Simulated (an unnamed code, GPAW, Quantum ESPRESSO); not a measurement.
# Effective band structure of Nb5W (W on 17 % of the Nb sites, one arrangement), part 4 of 7

How much of the parent's band structure survives the second element in Nb5W (W on 17 % of the Nb sites, one arrangement)? Spin–orbit coupling is left out of the bands unless a step names it.

unnamed code, Quantum ESPRESSO 7.5 and GPAW 26.7.0; DFT, PBE, plane-wave PAW, default files, scalar-relativistic (the session's first sound run).

So far. Step 2 (Effective bands): The largest force component on a free atom is 0.031 eV/Å, a little over the usual target of 0.03 eV/Å. At the Fermi level the DOS is 19.15 states/eV a cell, and on the broadened curves Nb 4d holds 72 % of the total there. Step 4 (Quantum ESPRESSO: self-consistent run): The run ends at a pressure of -3.50 GPa, with forces up to 0.032 eV/Å.

The structure was built from a prototype and need not be the compound's stable phase.

## 5. Projected DOS and spectra

Level of this step: DFT, PBE, plane waves, ultrasoft GBRV pseudopotentials, scalar-relativistic (Quantum ESPRESSO).

projwfc.x splits the states by atom and shell, which the spectra need, since each shell has its own cross section.

File projwfc.in:

```
&projwfc
  prefix = 'pes'
  outdir = './tmp'
  filpdos = 'pes'
  ngauss = 0
  degauss = 0.00735
  DeltaE = 0.05
  Emin = -12.24
  Emax = 29.76
/
```

Started as:

```console
> OMP_NUM_THREADS=1 mpirun -n 8 projwfc.x -in projwfc.in > projwfc.out
```

The program printed:

```text
[banner, memory and clock lines left out]
Program PROJWFC v.7.5 starts

          URL

     ./tmp/pes.save/

     IMPORTANT: XC functional enforced from input :
     Exchange-correlation= PBE
                           (   1   4   3   4   0   0   0)
     Any further DFT definition will be discarded
     Please, verify this is what you really want

     Check: negative core charge=   -0.000002

     negative rho (up, down):  1.351E-01 0.000E+00

     Gaussian broadening (read from input): ngauss,degauss=   0    0.007350

     Calling projwave ....
     one sub-group per band group will be used

     linear algebra parallelized on   4 procs

  Problem Sizes
  natomwfc =          156
  nx       =           78
  nbnd     =           93
  nkstot   =           68
  npwx     =          824
  nkb      =          232

     Atomic states used for projection
     (read from pseudopotential files):

     state #   1: atom   1 (W  ), wfc  1 (l=0 m= 1)
     state #   2: atom   1 (W  ), wfc  2 (l=1 m= 1)
     state #   3: atom   1 (W  ), wfc  2 (l=1 m= 2)
     state #   4: atom   1 (W  ), wfc  2 (l=1 m= 3)
     state #   5: atom   1 (W  ), wfc  3 (l=2 m= 1)
     state #   6: atom   1 (W  ), wfc  3 (l=2 m= 2)
     state #   7: atom   1 (W  ), wfc  3 (l=2 m= 3)
     state #   8: atom   1 (W  ), wfc  3 (l=2 m= 4)
     state #   9: atom   1 (W  ), wfc  3 (l=2 m= 5)
     state #  10: atom   1 (W  ), wfc  4 (l=0 m= 1)
     state #  11: atom   1 (W  ), wfc  5 (l=1 m= 1)
     state #  12: atom   1 (W  ), wfc  5 (l=1 m= 2)
     state #  13: atom   1 (W  ), wfc  5 (l=1 m= 3)
     state #  14: atom   2 (Nb ), wfc  1 (l=0 m= 1)
     state #  15: atom   2 (Nb ), wfc  2 (l=1 m= 1)
     state #  16: atom   2 (Nb ), wfc  2 (l=1 m= 2)
     state #  17: atom   2 (Nb ), wfc  2 (l=1 m= 3)
     state #  18: atom   2 (Nb ), wfc  3 (l=2 m= 1)
     state #  19: atom   2 (Nb ), wfc  3 (l=2 m= 2)
     state #  20: atom   2 (Nb ), wfc  3 (l=2 m= 3)
     state #  21: atom   2 (Nb ), wfc  3 (l=2 m= 4)
     state #  22: atom   2 (Nb ), wfc  3 (l=2 m= 5)
     state #  23: atom   2 (Nb ), wfc  4 (l=0 m= 1)
     state #  24: atom   2 (Nb ), wfc  5 (l=1 m= 1)
     state #  25: atom   2 (Nb ), wfc  5 (l=1 m= 2)
     state #  26: atom   2 (Nb ), wfc  5 (l=1 m= 3)
     state #  27: atom   3 (Nb ), wfc  1 (l=0 m= 1)
     state #  28: atom   3 (Nb ), wfc  2 (l=1 m= 1)
     state #  29: atom   3 (Nb ), wfc  2 (l=1 m= 2)
[...]
state # 118: atom  10 (W  ), wfc  1 (l=0 m= 1)
     state # 119: atom  10 (W  ), wfc  2 (l=1 m= 1)
     state # 120: atom  10 (W  ), wfc  2 (l=1 m= 2)
     state # 121: atom  10 (W  ), wfc  2 (l=1 m= 3)
     state # 122: atom  10 (W  ), wfc  3 (l=2 m= 1)
     state # 123: atom  10 (W  ), wfc  3 (l=2 m= 2)
     state # 124: atom  10 (W  ), wfc  3 (l=2 m= 3)
     state # 125: atom  10 (W  ), wfc  3 (l=2 m= 4)
     state # 126: atom  10 (W  ), wfc  3 (l=2 m= 5)
     state # 127: atom  10 (W  ), wfc  4 (l=0 m= 1)
     state # 128: atom  10 (W  ), wfc  5 (l=1 m= 1)
     state # 129: atom  10 (W  ), wfc  5 (l=1 m= 2)
     state # 130: atom  10 (W  ), wfc  5 (l=1 m= 3)
[...]
state # 149: atom  12 (Nb ), wfc  3 (l=2 m= 2)
     state # 150: atom  12 (Nb ), wfc  3 (l=2 m= 3)
     state # 151: atom  12 (Nb ), wfc  3 (l=2 m= 4)
     state # 152: atom  12 (Nb ), wfc  3 (l=2 m= 5)
     state # 153: atom  12 (Nb ), wfc  4 (l=0 m= 1)
     state # 154: atom  12 (Nb ), wfc  5 (l=1 m= 1)
     state # 155: atom  12 (Nb ), wfc  5 (l=1 m= 2)
     state # 156: atom  12 (Nb ), wfc  5 (l=1 m= 3)

 k =  -0.0000000000  0.0000000000  0.0000000000
==== e(   1) =   -55.97409 eV ====
     psi = 0.459*[#   1]+0.459*[# 118]+0.006*[#  10]+0.006*[# 127]+0.005*[#  49]
          +0.005*[#  88]+0.004*[#  26]+0.004*[#  39]+0.004*[# 143]+0.004*[# 156]
          +0.004*[#  65]+0.004*[#  78]+0.004*[# 104]+0.004*[# 117]+0.003*[#  23]
          +0.003*[#  36]+0.003*[#  62]+0.003*[#  75]+0.003*[# 101]+0.003*[# 114]
          +0.003*[# 140]+0.003*[# 153]+0.001*[#  47]+0.001*[#  86]
    |psi|^2 = 1.000
==== e(   2) =   -55.97389 eV ====
     psi = 0.460*[#   1]+0.460*[# 118]+0.006*[#  10]+0.006*[# 127]+0.006*[#  45]
          +0.006*[#  84]+0.005*[#  25]+0.005*[#  38]+0.005*[# 142]+0.005*[# 155]
          +0.005*[#  63]+0.005*[#  76]+0.005*[# 102]+0.005*[# 115]+0.002*[#  22]
          +0.002*[#  35]+0.002*[# 139]+0.002*[# 152]+0.002*[#  59]+0.002*[#  72]
          +0.002*[#  98]+0.002*[# 111]
    |psi|^2 = 1.000
==== e(   3) =   -37.01341 eV ====
     psi = 0.116*[#  40]+0.115*[#  79]+0.087*[#  14]+0.087*[#  27]+0.087*[# 131]
          +0.087*[# 144]+0.080*[#  53]+0.079*[#  66]+0.079*[#  92]+0.079*[# 105]
          +0.009*[#  62]+0.009*[#  75]+0.009*[# 101]+0.009*[# 114]+0.009*[#  10]
          +0.009*[# 127]+0.008*[#  23]+0.008*[#  36]+0.008*[# 140]+0.008*[# 153]
          +0.006*[#  49]+0.006*[#  88]
    |psi|^2 = 1.000
==== e(   4) =   -36.88603 eV ====
     psi = 0.447*[#  40]+0.440*[#  79]+0.014*[#  49]+0.013*[#  88]+0.007*[#  24]
          +0.007*[#  37]+0.007*[# 141]+0.007*[# 154]+0.007*[#  64]+0.007*[#  77]
          +0.007*[# 103]+0.007*[# 116]+0.004*[#   6]+0.004*[# 123]+0.003*[#  20]
          +0.003*[#  33]+0.003*[# 137]+0.003*[# 150]+0.002*[#  61]+0.002*[#  74]
          +0.002*[# 100]+0.002*[# 113]
    |psi|^2 = 1.000
==== e(   5) =   -36.86540 eV ====
     psi = 0.129*[#  14]+0.129*[#  27]+0.129*[# 131]+0.129*[# 144]+0.082*[#  53]
          +0.082*[#  66]+0.081*[# 105]+0.081*[#  92]+0.023*[#  52]+0.023*[#  91]
          +0.020*[#  13]+0.020*[# 130]+0.005*[#  65]+0.005*[#  78]+0.005*[# 104]
          +0.005*[# 117]+0.004*[#  26]+0.004*[#  39]+0.004*[# 143]+0.004*[# 156]
          +0.004*[#  23]+0.004*[#  36]+0.004*[# 140]+0.004*[# 153]+0.002*[#  62]
[...]
+0.001*[#  99]+0.001*[# 112]
    |psi|^2 = 1.000
==== e(   6) =   -36.85668 eV ====
     psi = 0.226*[#  27]+0.226*[# 144]+0.212*[#  14]+0.212*[# 131]+0.014*[#  50]
[...]
+0.003*[# 115]+0.003*[# 142]+0.003*[#  38]+0.003*[# 155]
    |psi|^2 = 1.000
==== e(   7) =   -36.85603 eV ====
     psi = 0.234*[#  14]+0.234*[# 131]+0.220*[#  27]+0.220*[# 144]+0.007*[#  23]
[...]
|psi|^2 = 1.000
==== e(   8) =   -36.84563 eV ====
     psi = 0.223*[#  66]+0.222*[#  53]+0.215*[# 105]+0.214*[#  92]+0.013*[#  51]
[...]
+0.002*[#  91]
    |psi|^2 = 1.000
==== e(   9) =   -36.84522 eV ====
     psi = 0.231*[#  53]+0.230*[# 105]+0.225*[#  92]+0.223*[#  66]+0.006*[#  62]
[...]
+0.001*[# 137]+0.001*[# 150]
    |psi|^2 = 1.000
==== e(  10) =   -36.84473 eV ====
     psi = 0.333*[#  79]+0.325*[#  40]+0.039*[#  92]+0.032*[# 105]+0.031*[#  66]
[...]
|psi|^2 = 1.000
==== e(  16) =   -20.16081 eV ====
     psi = 0.492*[#   2]+0.492*[# 119]+0.002*[#  11]+0.002*[# 128]+0.001*[#  63]
          +0.001*[#  76]+0.001*[# 102]+0.001*[# 115]+0.001*[#  50]
    |psi|^2 = 1.000
[...]
+0.002*[#  39]+0.002*[# 143]+0.002*[# 156]
[...]
+0.002*[#  35]+0.002*[# 139]+0.002*[# 152]
[...]
+0.005*[#  11]+0.005*[# 128]
[...]
+0.001*[# 155]
[...]
+0.003*[# 141]+0.003*[# 154]+0.002*[#  47]+0.002*[#  86]
[...]
+0.003*[#  10]+0.003*[# 127]+0.001*[#  45]+0.001*[#  84]
[...]
+0.003*[#   9]+0.003*[# 126]
[...]
+0.001*[#  52]+0.001*[#  91]
[...]
+0.001*[# 140]+0.001*[# 153]
[...]
+0.002*[#   7]+0.002*[# 124]
[...]
+0.002*[# 137]+0.002*[# 150]
[...]
+0.001*[# 143]+0.001*[# 156]
[...]
+0.001*[#  51]+0.001*[#  90]
[...]
+0.121*[#  68]+0.120*[#  94]+0.121*[# 107]
[...]
+0.116*[#  28]+0.116*[# 132]+0.116*[# 145]
[...]
+0.002*[#  37]+0.002*[# 141]+0.002*[# 154]
[...]
+0.005*[# 154]
[...]
+0.005*[# 155]
[...]
+0.004*[# 141]+0.004*[# 154]
[...]
+0.004*[# 142]+0.004*[# 155]
[...]
+0.002*[#  86]
[...]
+0.001*[#  27]+0.001*[# 131]+0.001*[# 144]
[...]
+0.001*[# 151]+0.001*[#   1]+0.001*[# 118]
[...]
+0.004*[#  82]+0.003*[#   4]+0.003*[# 121]
[...]
+0.002*[# 106]+0.002*[# 133]+0.002*[# 146]
[...]
+0.002*[# 145]
[...]
+0.124*[#  32]+0.124*[# 136]+0.124*[# 149]
[...]
+0.001*[#  67]+0.001*[#  93]+0.001*[# 106]
[...]
+0.001*[# 119]
[...]
+0.001*[# 106]+0.001*[# 133]+0.001*[# 146]
[...]
+0.001*[#  30]+0.001*[# 134]+0.001*[# 147]
[...]
+0.012*[#  98]+0.012*[# 111]+0.011*[#  45]+0.011*[#  84]
[...]
+0.003*[#  42]+0.003*[#  81]+0.002*[#   3]+0.002*[# 120]
[...]
+0.002*[#  38]+0.002*[# 142]+0.002*[# 155]
[...]
+0.001*[# 120]
[...]
+0.001*[# 147]
[...]
+0.001*[#  21]+0.001*[#  34]+0.001*[# 138]+0.001*[# 151]
[...]
+0.004*[#  57]+0.003*[#  70]+0.004*[#  96]+0.004*[# 109]
[...]
k =  -0.0000000000 -0.1571348403  0.0000000000
[...]
+0.002*[# 140]+0.002*[# 153]+0.001*[#  47]+0.001*[#  86]
[...]
+0.005*[# 140]+0.005*[# 153]+0.003*[#  49]+0.003*[#  88]
[...]
+0.003*[# 115]+0.003*[# 142]+0.002*[#  38]+0.002*[# 155]
[...]
+0.003*[#  25]+0.003*[# 142]+0.003*[#   9]+0.003*[# 126]
[...]
+0.001*[#  59]+0.001*[#  72]+0.001*[#  98]+0.001*[# 111]
[...]
+0.002*[#  91]
[...]
+0.002*[# 126]
[...]
+0.002*[# 102]+0.002*[# 115]+0.002*[# 142]+0.002*[# 155]
[...]
+0.001*[#   3]
[...]
+0.001*[# 150]
[...]
+0.002*[# 122]
[...]
+0.004*[# 156]
[...]
+0.003*[# 127]
[...]
+0.001*[#  39]+0.001*[# 143]+0.001*[# 156]
[...]
+0.002*[#  77]+0.002*[# 103]+0.002*[# 116]
[...]
+0.002*[# 130]+0.001*[#  45]+0.001*[#  84]
[...]
+0.001*[#  32]+0.001*[# 136]+0.001*[# 149]
[...]
+0.001*[#  32]+0.001*[# 136]+0.001*[# 149]
[...]
+0.004*[# 114
[... cut ...]
#  79]
[...]
+0.003*[#  49]+0.003*[#  88]+0.002*[#  47]+0.002*[#  86]
[...]
+0.003*[# 103]+0.003*[# 116]+0.002*[#  44]+0.002*[#  83]
[...]
+0.001*[#  77]+0.001*[# 103]+0.001*[# 116]
[...]
+0.003*[#   6]+0.003*[# 123]+0.001*[#  51]+0.001*[#  90]
[...]
+0.002*[# 110]+0.002*[#  50]+0.002*[#  89]
[...]
+0.001*[# 114]+0.001*[# 116]+0.001*[# 140]+0.001*[# 153]
[...]
+0.001*[# 115]
[...]
+0.003*[# 142]+0.003*[# 155]+0.001*[#  12]+0.001*[# 129]
[...]
+0.001*[#  48]+0.001*[#  87]
[...]
+0.001*[#  15]+0.001*[#  28]+0.001*[# 132]+0.001*[# 145]
[...]
+0.001*[# 140]+0.001*[# 153]
[...]
+0.001*[#  48]+0.001*[#  87]
[...]
+0.002*[# 100]+0.002*[# 113]
[...]
+0.002*[#  97]+0.002*[# 110]+0.002*[#   9]+0.002*[# 126]
[...]
+0.001*[# 136]+0.001*[# 149]
[...]
+0.001*[# 143]+0.001*[# 156]
[...]
+0.001*[# 125]
[...]
+0.001*[# 149]
[...]
+0.001*[# 143]+0.001*[# 156]
[...]
+0.004*[# 117]+0.002*[#  11]+0.002*[# 128]
[...]
+0.002*[# 154]
    |psi|^2 = 1.000
==== e(  45) =   -12.61994 eV ====
     psi = 0.089*[#  95]+0.089*[#  69]+0.089*[# 108]+0.089*[#  56]+0.080*[#  81]
[...]
+0.001*[# 116]
    |psi|^2 = 1.000
==== e(  46) =   -12.60389 eV ====
     psi = 0.153*[#  43]+0.149*[#  82]+0.077*[#  55]+0.078*[#  68]+0.078*[#  94]
[...]
+0.001*[# 156]
    |psi|^2 = 1.000
==== e(  47) =   -12.59487 eV ====
     psi = 0.147*[#  17]+0.147*[#  30]+0.147*[# 134]+0.147*[# 147]+0.140*[#  80]
[...]
+0.006*[#  89]
    |psi|^2 = 1.000
==== e(  48) =   -12.59003 eV ====
     psi = 0.208*[#  82]+0.203*[#  43]+0.085*[#  15]+0.085*[#  28]+0.085*[# 132]
[...]
|psi|^2 = 1.000
==== e(  49) =    13.37567 eV ====
     psi = 0.080*[#  51]+0.080*[#  90]+0.068*[#  10]+0.068*[# 127]+0.044*[#  25]
[...]
+0.001*[# 135]+0.001*[# 148]
    |psi|^2 = 1.000
==== e(  50) =    13.54753 eV ====
     psi = 0.091*[#  50]+0.091*[#  89]+0.083*[#  10]+0.083*[# 127]+0.042*[#  63]
[...]
+0.001*[#  85]
    |psi|^2 = 1.000
==== e(  51) =    14.18811 eV ====
     psi = 0.067*[#  12]+0.067*[# 129]+0.042*[#  49]+0.042*[#  88]+0.036*[#  64]
[...]
+0.003*[# 148]+0.002*[#  48]+0.002*[#  87]+0.002*[#   1]+0.002*[# 118]
          +0.002*[#  60]+0.002*[#  73]+0.002*[#  99]+0.002*[# 112]+0.002*[#  42]
          +0.002*[#  53]+0.002*[#  66]+0.002*[#  81]+0.002*[#  92]+0.002*[# 105]
          +0.001*[#  56]+0.001*[#  57]+0.001*[#  69]+0.001*[#  95]+0.001*[# 108]
          +0.001*[#  70]+0.001*[#  96]+0.001*[# 109]+0.001*[#   5]
    |psi|^2 = 1.000
==== e(  52) =    14.20801 eV ====
     psi = 0.070*[#  11]+0.070*[# 128]+0.056*[#  24]+0.056*[#  37]+0.056*[# 141]
          +0.056*[# 154]+0.043*[#  88]+0.043*[#  49]+0.036*[#  62]+0.036*[#  75]
          +0.036*[# 101]+0.036*[# 114]+0.026*[#  44]+0.026*[#  83]+0.024*[#  57]
          +0.024*[#  70]+0.024*[#  96]+0.024*[# 109]+0.016*[#  40]+0.016*[#  79]
          +0.013*[#  53]+0.013*[#  66]+0.013*[#  92]+0.013*[# 105]+0.013*[#  65]
          +0.013
```

This step gave:

```yaml
share_of_occupied_states_in_no_projected_shell: 0.0018 of the occupied states in the window
dos_at_the_fermi_level: 19.11 states/eV/cell
```

(Continued in part 5 of 7.)

[Logs are printed without paths, hosts, clocks, repeated set-up lines and the standing remarks that a program may print on its own settings, such as how far it seeks lower states.]

[Hosts, paths, dates, database ids (printed as entryN), source tags and the programs' standing remarks are cut or masked in the printed files.]

[Maps of the electrostatic potential energy from the unnamed code leave out the sawtooth potential of an applied field or a dipole correction, so their vacuum need not be flat; work functions include it.]
